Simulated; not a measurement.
# ZrCdS3 (model cell, started as cubic perovskite with Zr in the octahedra): phonon inputs changed

Which inputs matter for the phonons of ZrCdS3 (model cell, started as cubic perovskite with Zr in the octahedra), and which break the run?

Calculated with an electronic-structure code; DFT PBEsol, scalar-relativistic, plane waves, PAW; PAW set soft_1.

The structure was built from a prototype and need not be the compound's stable phase.

**1. Set-up**

The structure is cubic, space group Pm-3m (No. 221). Conventional cell: a = 4.920 Å, b = 4.920 Å, c = 4.920 Å, α = 90.00°, β = 90.00°, γ = 90.00°. Nearest to Cd lie 12 S at 3.48 Å. Zr has 6 S at 2.46 Å nearest. Nearest to S lie 2 Zr at 2.46 Å. Farther neighbours and most contacts between anions are not listed.

**2. Modes at Γ**

The cell comes from relaxations at this level that are not shown. The zone centre comes first: it holds the modes that light can see, as far as symmetry allows. No field response is asked, since the mesh shows no gap.

Contents of input.yaml:

```yaml
crystal:
  lattice:
    - [4.9204475525, 0.0, 0.0]
    - [0.0, 4.9204475525, 0.0]
    - [0.0, 0.0, 4.9204475525]
  atoms:
    - { symbol: Cd, position: [0.0, 0.0, 0.0] }
    - { symbol: Zr, position: [0.5, 0.5, 0.5] }
    - { symbol: S, position: [0.5, 0.5, 0.0] }
    - { symbol: S, position: [0.5, 0.0, 0.5] }
    - { symbol: S, position: [0.0, 0.5, 0.5] }
kpoints:
  mp_grid: { grid: [8, 8, 8] }
hamiltonian:
  xc: pbesol
  pseudopotentials: { kind: paw, paw: { folder: soft_1 }, xc_functional: pbe }
scf:
  occupations: { method: methfessel_paxton, width: 0.2 }
output:
  eigenvalues: true
phonons:
  method: dfpt
```

Command:

```
dft run input.yaml --threads 8 --pin off --max-ram 16384MiB --backend cpu --events-out ev --progress --plain --runs-dir out
```

Numbers of over 12 decimals in the logs are rounded to 6 here.

The log of the run:

```text
zone centre: on kpoints.mp_grid the ground state, and the responses unless they are solved on pairs of k-points, stand on 125 of the mesh's 512 k-points, reduced under 8 symmetry operations, with k and −k counted as one. Each operation leaves every solved displacement unchanged or reverses it
Engine: dft, x86_64-unknown-linux-gnu
Pseudopotentials: kind: paw
Pseudopotential: Cd, paw, valence charge 20, recommended cutoff 420 eV (normal), soft_1/Cd.paw
Pseudopotential: Zr, paw, valence charge 12, recommended cutoff 420 eV (normal), soft_1/Zr.paw
Pseudopotential: S, paw, valence charge 6, recommended cutoff 420 eV (normal), soft_1/S.paw
Functional definition: PBEsol
  exchange = pbesol_x
  correlation = pbesol_c
Crystal: 5 atoms, lattice volume = 119.128 Å³
Basis set: ecut = 420 eV, 2325 PW (Γ), exchange–correlation on 72×72×72 points (8 copies of the dense FFT grid, shifted against one another)
Bands: 30, of which v1, the nominal top of the filled ones, is band 25 counted from 1 (24 counted from 0)
Symmetry: 48 space group operations
k-points: 125 of 512 (irreducible under 8 space group operations)
Non-local potential: Cd, projectors of the file, l = 0: 3, l = 1: 2, l = 2: 2, l = 3: 1
Non-local potential: Zr, projectors of the file, l = 0: 3, l = 1: 2, l = 2: 2, l = 3: 1
Non-local potential: S, projectors of the file, l = 0: 2, l = 1: 2, l = 2: 1
PAW form: soft (Blöchl's): semilocal exchange-correlation on the pseudo side does not see the compensation charge
PAW frozen core: Cd, regenerated for the run's functional, and the local potential with it (the file was generated under x = pbe(κ = 0.804, μ = 0.219515), c = pbe(β = 0.066725))
PAW frozen core: Zr, regenerated for the run's functional, and the local potential with it (the file was generated under x = pbe(κ = 0.804, μ = 0.219515), c = pbe(β = 0.066725))
PAW frozen core: S, regenerated for the run's functional, and the local potential with it (the file was generated under x = pbe(κ = 0.804, μ = 0.219515), c = pbe(β = 0.066725))
PAW one-centre angular grid: Cd, 590 points (default); XC on 64 Gauss nodes
PAW one-centre angular grid: Zr, 590 points (default); XC on 64 Gauss nodes
PAW one-centre angular grid: S, 110 points (default); XC on 64 Gauss nodes
Initial density: superposition of atomic densities (chi_scale 0.1, normalization cell, long waves kept (reshape's long-wave potential 0.00 eV rms))
Initial wavefunctions: pseudopotential atomic-orbital guess
Functional: x = pbesol(κ = 0.804, μ = 0.123457), c = pbesol(β = 0.046)
SCF iter   1: F=—  HF=-14971.455358 eV  |F-HF|=—  |Δ(HF+E_count)|=         —  Δρ=3.98e-2  dr2=4.29e0  ethr=3.10e-3  ⟨swp⟩=6.1  Hψ=16476  notcnv=0
preconditioner: auto → Kerker (q_TF=auto, 2.361 Å⁻¹)  [metal: Δε(μ)=0.001 eV  Ē_g=7.791 eV  σ=0.200 eV  W_gap=0.00  n_scr=26 (ndim 8)  ℏωp=19.8 eV  f_vac=0.000  D(μ)=3.09/eV (n_scr^D=18)]
SCF iter   2: F=—  HF=-14970.829781 eV  |F-HF|=—  |Δ(HF+E_count)|=   6.26e-1  S|Δr|=    0.00e0  Δρ=2.28e-2  dr2=1.77e0  ethr=3.10e-3  ⟨swp⟩=2.0  Hψ=5147  notcnv=0
SCF iter   3: F=—  HF=-14970.411060 eV  |F-HF|=—  |Δ(HF+E_count)|=   4.19e-1  S|Δr|=    0.00e0  Δρ=6.28e-3  dr2=1.65e-1  ethr=3.10e-3  ⟨swp⟩=2.7  Hψ=6040  notcnv=0
SCF iter   4: F=—  HF=-14970.369228 eV  |F-HF|=—  |Δ(HF+E_count)|=   4.18e-2  S|Δr|=    0.00e0  Δρ=2.59e-3  dr2=1.77e-2  ethr=3.29e-4  ⟨swp⟩=2.5  Hψ=7320  notcnv=0
SCF iter   5: F=—  HF=-14970.366068 eV  |F-HF|=—  |Δ(HF+E_count)|=   3.16e-3  S|Δr|=    0.00e0  Δρ=8.87e-4  dr2=8.64e-4  ethr=3.55e-5  ⟨swp⟩=2.0  Hψ=5359  notcnv=0
SCF iter   6: F=—  HF=-14970.366036 eV  |F-HF|=—  |Δ(HF+E_count)|=   3.17e-5  S|Δr|=    0.00e0  Δρ=2.02e-4  dr2=6.94e-5  ethr=1.73e-6  ⟨swp⟩=2.0  Hψ=6977  notcnv=0  defer=6
SCF iter   7: F=—  HF=-14970.366076 eV  |F-HF|=—  |Δ(HF+E_count)|=   4.04e-5  S|Δr|=    0.00e0  Δρ=5.62e-5  dr2=7.93e-6  ethr=1.39e-7  ⟨swp⟩=2.1  Hψ=4789  notcnv=0  defer=6
SCF iter   8: F=—  HF=-14970.366076 eV  |F-HF|=—  |Δ(HF+E_count)|=   7.86e-7  S|Δr|=    0.00e0  Δρ=1.17e-5  dr2=2.67e-7  ethr=1.59e-8  ⟨swp⟩=2.1  Hψ=5595  notcnv=0  defer=6
SCF iter   9: F=—  HF=-14970.366091 eV  |F-HF|=—  |Δ(HF+E_count)|=   1.52e-5  S|Δr|=    0.00e0  Δρ=3.49e-6  dr2=3.14e-8  ethr=5.35e-10  ⟨swp⟩=2.1  Hψ=5170  notcnv=0  defer=6
SCF iter  10: F=—  HF=-14970.366091 eV  |F-HF|=—  |Δ(HF+E_count)|=  4.55e-10  S|Δr|=    0.00e0  Δρ=5.38e-7  dr2=3.87e-10  ethr=6.29e-11  ⟨swp⟩=2.3  Hψ=5791  notcnv=0  defer=6
SCF iter  11: F=-14970.366091 eV  HF=-14970.366091 eV  |F-HF|=1.09e-11  |Δ(HF+E_count)|=  2.67e-10  S|Δr|=    0.00e0  Δρ=1.03e-7  dr2=8.66e-12  ethr=1.00e-12  ⟨swp⟩=7.0  Hψ=22529  notcnv=0
SCF 1 converged in 11 iterations: F = -14970.366091 eV  dr2 = 8.66e-12
  greatest PAW one-centre occupation: 1.000 electrons in one spin orbital (limit 2), on the Cd atom at site 0 (counted from 0), in its partial waves of l = 0
DFPT response loops at Γ: preconditioner auto → Kerker (q_TF=auto, 2.361 Å⁻¹) (partly filled bands, converged f_vac=0.003); β = 1.00, the filter's whole step (`scf.mixing.beta` (0.50) is not read by the response loops under this deck's `scf.mixing.preconditioner`; to damp them name `kerker` or `kerker_dos`, under which they read `scf.mixing.beta`, and type it under 1.00, their step now; both keys bind the ground state too); Broyden in place of MSR1
SCF converged after 11 iterations
Stability not checked: this state was not tested for a lower state beside it, because cold or Methfessel-Paxton smearing, or corrected tetrahedra, fill the levels in a way that the test cannot read (fill_not_monotonic; see scf.lower_state_search)
Free energy (F): -14970.366091 eV
Harris-Foulkes:  -14970.366091 eV  (|F-HF|=1.09e-11)
Internal energy: -14970.356736 eV  (E = F + TS)
E sigma→0 (E₀):  -14970.363752 eV
Entropy (-TS):   -0.009355 eV (-1.871 meV/atom)
Fermi energy:    7.115321 eV
--- Per-component energies (eV) ---
  E_band       = -680.112925
  E_kinetic    = 1072.169271
  E_local      = -5109.758506  (includes V_loc(G=0)·N_el)
  E_nonlocal   = 303.449023
  E_hartree    = 2180.594807
  E_xc         = -570.622034
  E_vxc        = -622.245119  (∫ρ·V_xc dr)
  E_paw        = -8718.291825  (= ΣΔE_a)
  E_vpaw       = -684.917493  (= ΣTr[D̂ρ^β])
  E_aug_tail   = 0.000266  (compensation charges beyond the density's cutoff)
  E_ewald      = -4128.591268
  E_core_change = 0.693530  (= ΣΔE_core)
  E_smearing   = -0.009355  (= −TS)
  E_closure    = -0.000000  (closes the sum)
  Σ components = -14970.366091   (vs F -14970.366091, Δ=0.00e0)
--- Band table (eV; the first three rows and the last of 125) ---
  k-point 0: bands = [... 21 lower, 6.1008, 6.1008, 6.7086, 6.7086, 6.7086, 7.8622, 7.8622, 7.8622, ... 1 higher]
  k-point 1: bands = [... 21 lower, 5.8765, 6.0477, 6.6030, 6.6030, 6.6730, 7.8692, 8.3346, 8.3346, ... 1 higher]
  k-point 2: bands = [... 21 lower, 5.3966, 5.9262, 6.5796, 6.5796, 7.2472, 7.8863, 9.2105, 9.2105, ... 1 higher]
  k-point 124: bands = [... 21 lower, 3.2528, 5.6842, 7.3617, 7.3617, 7.3617, 10.7764, 10.7764, 10.7764, ... 1 higher]
--- Phonons (Γ-DFPT): 4 representative perturbations + reference, on 125 of 512 k-points (Σ response iterations 12) ---
  k mesh reduced under 8 symmetry operations, with k and −k counted as one. Each operation leaves every solved displacement unchanged or reverses it
  ASR residual: 7.751e-5 → 0.000e0 eV/Å²; symmetrization residual: 1.877e-5 eV/Å²
  ASR residual per site (eV/Å²): 5.25e-5 7.22e-6 7.75e-5 7.75e-5 7.75e-5
  Γ frequencies (cm⁻¹): -135.65 -135.65 -135.65 -118.82 -118.82 -118.82 -57.26 -57.26 -57.26 0.00 0.00 0.00 356.74 356.74 356.74
  non-analytic LO–TO correction: not included (Born effective charges unavailable; polar crystals: no LO–TO splitting at Γ)
```

The job ended after 24 s (8 threads of AMD EPYC 7B13 (Zen 3), shared host; peak memory 1.7 GiB; 2.7 min of CPU time).

Numbers from this step:

```
volume per atom                                         : 23.83 Å³
gap on the k-mesh                                       : 0 eV
sum-rule residual before enforcement                    : 7.75e-5 eV/Å²
point group                                             : m-3m
highest optical mode at the zone centre (no LO-TO term) : 356.7 cm⁻¹
lowest optical zone-centre mode                         : -135.7 cm⁻¹
```

Patterns of degenerate modes are one choice out of their space. The modes at Γ (shares of kinetic energy by element, %) (negative means imaginary):

| mode | frequency (cm⁻¹) | symmetry | Cd % | Zr % | S % |
| --- | --- | --- | --- | --- | --- |
| 1 | -135.7 | T2u | 0 | 0 | 100 |
| 2 | -135.7 | T2u | 0 | 0 | 100 |
| 3 | -135.7 | T2u | 0 | 0 | 100 |
| 4 | -118.8 | T1u | 18 | 10 | 73 |
| 5 | -118.8 | T1u | 18 | 10 | 73 |
| 6 | -118.8 | T1u | 18 | 10 | 73 |
| 7 | -57.3 | T1u | 45 | 49 | 6 |
| 8 | -57.3 | T1u | 45 | 49 | 6 |
| 9 | -57.3 | T1u | 45 | 49 | 6 |
| 10 | 0.0 | acoustic | 37 | 30 | 32 |
| 11 | 0.0 | acoustic | 37 | 30 | 32 |
| 12 | 0.0 | acoustic | 37 | 30 | 32 |
| 13 | 356.7 | T1u | 0 | 11 | 89 |
| 14 | 356.7 | T1u | 0 | 11 | 89 |
| 15 | 356.7 | T1u | 0 | 11 | 89 |

Displacements in mode 1 (-135.7 cm⁻¹), the largest set to 1:
```
Cd1  0.00  0.00  0.00
Zr2  0.00  0.00  0.00
S3   0.02 -1.00  0.00
S4  -0.02  0.00  0.27
S5   0.00  1.00 -0.27
```

Displacements in mode 5 (-118.8 cm⁻¹), the largest set to 1:
```
Cd1  0.00 -0.06 -0.38
Zr2  0.00 -0.05 -0.31
S3   0.00  0.16  0.21
S4   0.00  0.03  1.00
S5   0.00  0.16  1.00
```

Before it was imposed, the acoustic sum rule was missed by 7.8e-5 eV/Å². Small misses are needed for a sound result but don't prove that mesh and cutoff are converged. The lowest optical mode is imaginary, 135.7i cm⁻¹, so the energy falls along it.

**3. The dispersion**

Stability and thermal properties need the whole zone. Linear response on a 2×2×2 q mesh gives force constants as far as a supercell of that size would.

Changes to input.yaml since step 2:

```diff
@@ -22 +22,8 @@
   method: dfpt
+  qmesh: [2, 2, 2]
+  temperatures: { t_max: 1000, t_step: 50 }
+  qpath:
+    path:
+      - [[0.0, 0.0, 0.0], [0.0, 0.5, 0.0], [0.5, 0.5, 0.0], [0.0, 0.0, 0.0], [0.5, 0.5, 0.5], [0.0, 0.5, 0.0]]
+      - [[0.5, 0.5, 0.5], [0.5, 0.5, 0.0]]
+    npoints: 10
```

The log of the run:

```text
[...]
Crystal: 5 atoms, lattice volume = 119.128 Å³
Basis set: ecut = 420 eV, 2325 PW (Γ), exchange–correlation on 72×72×72 points (8 copies of the dense FFT grid, shifted against one another)
Bands: 30, of which v1, the nominal top of the filled ones, is band 25 counted from 1 (24 counted from 0)
Symmetry: 48 space group operations
k-points: 35 of 512
[...]
SCF iter   1: F=—  HF=-14971.455202 eV  |F-HF|=—  |Δ(HF+E_count)|=         —  Δρ=3.98e-2  dr2=4.29e0  ethr=3.10e-3  ⟨swp⟩=6.0  Hψ=4609  notcnv=0
[...]
SCF iter  11: F=-14970.366091 eV  HF=-14970.366091 eV  |F-HF|=1.46e-11  |Δ(HF+E_count)|=  2.46e-10  S|Δr|=    0.00e0  Δρ=9.46e-8  dr2=7.45e-12  ethr=1.00e-12  ⟨swp⟩=6.7  Hψ=6217  notcnv=0
SCF 1 converged in 11 iterations: F = -14970.366091 eV  dr2 = 7.45e-12
[...]
iter 1 solved again at ethr=1.25e-6 eV; its pass at ethr=3.10e-3 eV (dr2=6.26e-4 eV) is discarded
SCF iter   1: F=—  HF=-14970.366089 eV  |F-HF|=—  |Δ(HF+E_count)|=         —  Δρ=2.04e-6  dr2=2.20e-9  ethr=1.25e-6  ⟨swp⟩=3.3  Hψ=7267  notcnv=0
eigensolver tolerance schedule: the retry pair's looser diagonalisation over-reported the residual by 285096.25 of it (diagonalisation noise at an unbounded share of the residual, at the tolerance the schedule requests for it); recorded, not acted on — ethr = c·dr2/N_el stays at c = 1.0e-1
[...]
SCF iter   2: F=—  HF=-14970.366091 eV  |F-HF|=—  |Δ(HF+E_count)|=   1.36e-6  S|Δr|=    0.00e0  Δρ=9.80e-7  dr2=5.56e-10  ethr=4.39e-12  ⟨swp⟩=5.1  Hψ=3562  notcnv=0
[...]
SCF iter   7: F=-14970.366091 eV  HF=-14970.366091 eV  |F-HF|=3.64e-12  |Δ(HF+E_count)|=    0.00e0  S|Δr|=    0.00e0  Δρ=1.28e-7  dr2=9.03e-12  ethr=1.00e-12  ⟨swp⟩=1.7  Hψ=2349  notcnv=0
SCF 2 converged in 7 iterations: F = -14970.366091 eV  dr2 = 9.03e-12
phonons: the bands overlap, so this run is a metal and interpolates without the dipole-dipole term. If the crystal is really an insulator or semiconductor, its LO-TO splitting is missing
NSCF: frozen V_eff on 35 k-points
WARN: eigensolver did not converge (k=33): 1 band(s) unlocked after 2 eigensolves, warm-restarted (20 sweeps on the last) at ethr=1.77e-12 eV (storage-precision floor; scheduled 1.00e-12 eV) (lowest unlocked band 29, counted from 0; max residual 3.07e-2 eV among the unlocked bands, 3.07e-2 eV over every band; other slots of this pass that fall short are told together in one closing line; warning suppressed until the next SCF loop or pass starts)
[...]
DFPT response loops at q = (0, 0, 0) (fractional): preconditioner auto → Kerker (q_TF=auto, 2.361 Å⁻¹) (partly filled bands, converged f_vac=0.003); β = 1.00, the filter's whole step (`scf.mixing.beta` (0.50) is not read by the response loops under this deck's `scf.mixing.preconditioner`; to damp them name `kerker` or `kerker_dos`, under which they read `scf.mixing.beta`, and type it under 1.00, their step now; both keys bind the ground state too); Broyden in place of MSR1
[...]
SCF converged after 11 iterations
[...]
Free energy (F): -14970.366091 eV
[...]
Internal energy: -14970.356736 eV  (E = F + TS)
E sigma→0 (E₀):  -14970.363752 eV
Entropy (-TS):   -0.009355 eV (-1.871 meV/atom)
Fermi energy:    7.115321 eV
[...]
--- Band table (eV; the first three rows and the last of 35) ---
  k-point 0: bands = [... 21 lower, 6.1008, 6.1008, 6.7086, 6.7086, 6.7086, 7.8622, 7.8622, 7.8622, ... 1 higher]
  k-point 1: bands = [... 21 lower, 5.8765, 6.0477, 6.6030, 6.6030, 6.6730, 7.8692, 8.3346, 8.3346, ... 1 higher]
  k-point 2: bands = [... 21 lower, 5.3966, 5.9262, 6.5796, 6.5796, 7.2472, 7.8863, 9.2105, 9.2105, ... 1 higher]
  k-point 34: bands = [... 21 lower, 3.2528, 5.6842, 7.3617, 7.3617, 7.3617, 10.7764, 10.7764, 10.7764, ... 1 higher]
--- Phonons (Γ-DFPT): 4 representative perturbations + reference (Σ response iterations 12) ---
  ASR residual: 5.530e-5 → 0.000e0 eV/Å²; symmetrization residual: 1.810e-5 eV/Å²
  ASR residual per site (eV/Å²): 4.00e-5 3.02e-5 5.53e-5 5.53e-5 5.53e-5
[...]
--- Phonons (arbitrary-q DFPT): 4 irreducible q on the 2×2×2 mesh ---
  q = [0.0000, 0.0000, 0.0000] (star 1, of the zone-centre solve; hermiticity 2.93e-6, symmetrization 2.03e-12): -135.65 -135.65 -135.65 -118.82 -118.82 -118.82 -57.26 -57.26 -57.26 -0.00 0.00 0.00 356.74 356.74 356.74
  q = [0.0000, 0.0000, -0.5000] (star 3, 9 solved perturbations in 975 linear systems a pass and spin channel, the states on 125 of 512 k-point pairs; hermiticity 8.91e-7, symmetrization 2.20e-12): -129.29 -118.02 -118.02 -71.32 -71.32 -53.69 -50.76 -50.76 -31.80 51.06 51.06 199.92 361.37 361.37 414.85
[...]
sum rule: each row above includes the acoustic sum rule's correction from the zone centre's row sums; it moved no ω² by more than (0.68 cm⁻¹)²
  mesh force constants: q→R imaginary residual 2.89e-18; ASR residual 5.530e-5 → 0.000e0 eV/Å²; symmetrization residual 1.776e-14 eV/Å²
  interpolated dispersion: 62 rows × 15 modes
  density of states and harmonic sums: on the 14×14×14 q-mesh, interpolated from the force constants of a 2×2×2 supercell (no non-analytic term)
  largest difference from the sums on the solved wave vectors: F 2.18e-1 eV, S 3.16e-4 and C_V 9.86e-5 eV/K
  zero-point energy: 0.105719 eV/cell   skipped modes (ω ≤ 0): 875, of them read as no rigid motion or as one in doubt: 872 (7.105e0 modes/cell left out, lowest -183.56 cm⁻¹)   left out of the sums: 4.74e-1 of the cell's modes: C_V's classical limit lies that fraction below 3 k_B per atom; for a crystal, a wire or a layer, F and S can be off by more, and a phonons.interpolated_qmesh denser along its periods is the remedy for the sampling
```

Wall time 1.7 min (8 threads); peak memory 1.5 GiB; 13 min of CPU time.

This step gave:

| Property | Result |
| --- | --- |
| sum-rule residual before enforcement | 5.53e-5 eV/Å² |
| lowest frequency on the path | -183.6 cm⁻¹ |
| highest frequency on the path or at a solved wavevector | 466.9 cm⁻¹ |
| lowest mode on the q mesh (acoustic modes at Γ apart) | -183.6 cm⁻¹ |

Frequencies (cm⁻¹) solved at each irreducible wavevector; negative means imaginary. Frequencies by wavevector, by row:

| q in reciprocal lattice units | star | mode 1 | mode 2 | mode 3 | mode 4 | mode 13 | mode 14 | mode 15 |
| --- | --- | --- | --- | --- | --- | --- | --- | --- |
| 0 0 0 | 1 | -135.7 | -135.7 | -135.7 | -118.8 | 356.7 | 356.7 | 356.7 |
| 0 0 -0.5 | 3 | -129.3 | -118 | -118 | -71.3 | 361.4 | 361.4 | 414.9 |
| 0 -0.5 -0.5 | 3 | -183.6 | -97.4 | -97.4 | -64.5 | 364.2 | 367.4 | 446.3 |
| -0.5 -0.5 -0.5 | 1 | -180.2 | -180.2 | -180.2 | -64.9 | 361.9 | 361.9 | 466.9 |

Symmetry leaves 4 wavevectors to solve. The lowest mode among them, the acoustic zeros apart, lies at q = (0, -0.5, -0.5) and is imaginary, 183.6i cm⁻¹, so the energy falls along it.

**4. Test: finite displacements in a 3×3×3 supercell**

The change under test: finite displacements in a 3×3×3 supercell. Against the base run the input also has a cap on SCF iterations.

This step: DFT PBEsol, scalar-relativistic, plane waves, PAW.

Changes to input.yaml since step 3:

```diff
@@ -18,2 +18,3 @@
   occupations: { method: methfessel_paxton, width: 0.2 }
+  max_iter: 60
 output:
@@ -21,4 +22,4 @@
 phonons:
-  method: dfpt
-  qmesh: [2, 2, 2]
+  method: fd
+  supercell: [3, 3, 3]
   temperatures: { t_max: 1000, t_step: 50 }
```

The log of the run:

```text
Error: 3 input errors — fix all and re-run
  1. invalid value for `phonons.supercell`: axis 0: the count 3 must divide kpoints.mp_grid.grid dimension 8 — the displaced supercells solve the k-mesh folded onto them, whose points must be the deck's own; the next dimension that the batch's repeats divide is 9
  2. invalid value for `phonons.supercell`: axis 1: the count 3 must divide kpoints.mp_grid.grid dimension 8 — the displaced supercells solve the k-mesh folded onto them, whose points must be the deck's own; the next dimension that the batch's repeats divide is 9
  3. invalid value for `phonons.supercell`: axis 2: the count 3 must divide kpoints.mp_grid.grid dimension 8 — the displaced supercells solve the k-mesh folded onto them, whose points must be the deck's own; the next dimension that the batch's repeats divide is 9
```

Elapsed: 0.03 s, on 8 threads; peak memory 0.04 GiB.

The program refused the input before any cycle.

The program's message: “Error: 3 input errors — fix all and re-run
  1. invalid value for `phonons.supercell`: axis 0: the count 3 must divide kpoints.mp_grid.grid dimension 8 — the displaced supercells solve the k-mesh fold …”

The fault put into the input: a supercell that doesn't divide the k mesh.

(Part 1 of 2 ends here.)

[Logs are printed without paths, hosts, clocks, repeated set-up lines and the standing remarks that a program may print on its own settings, such as how far it seeks lower states.]

[Hosts, paths, dates, database ids (printed as entryN), source tags and the programs' standing remarks are cut or masked in the printed files.]
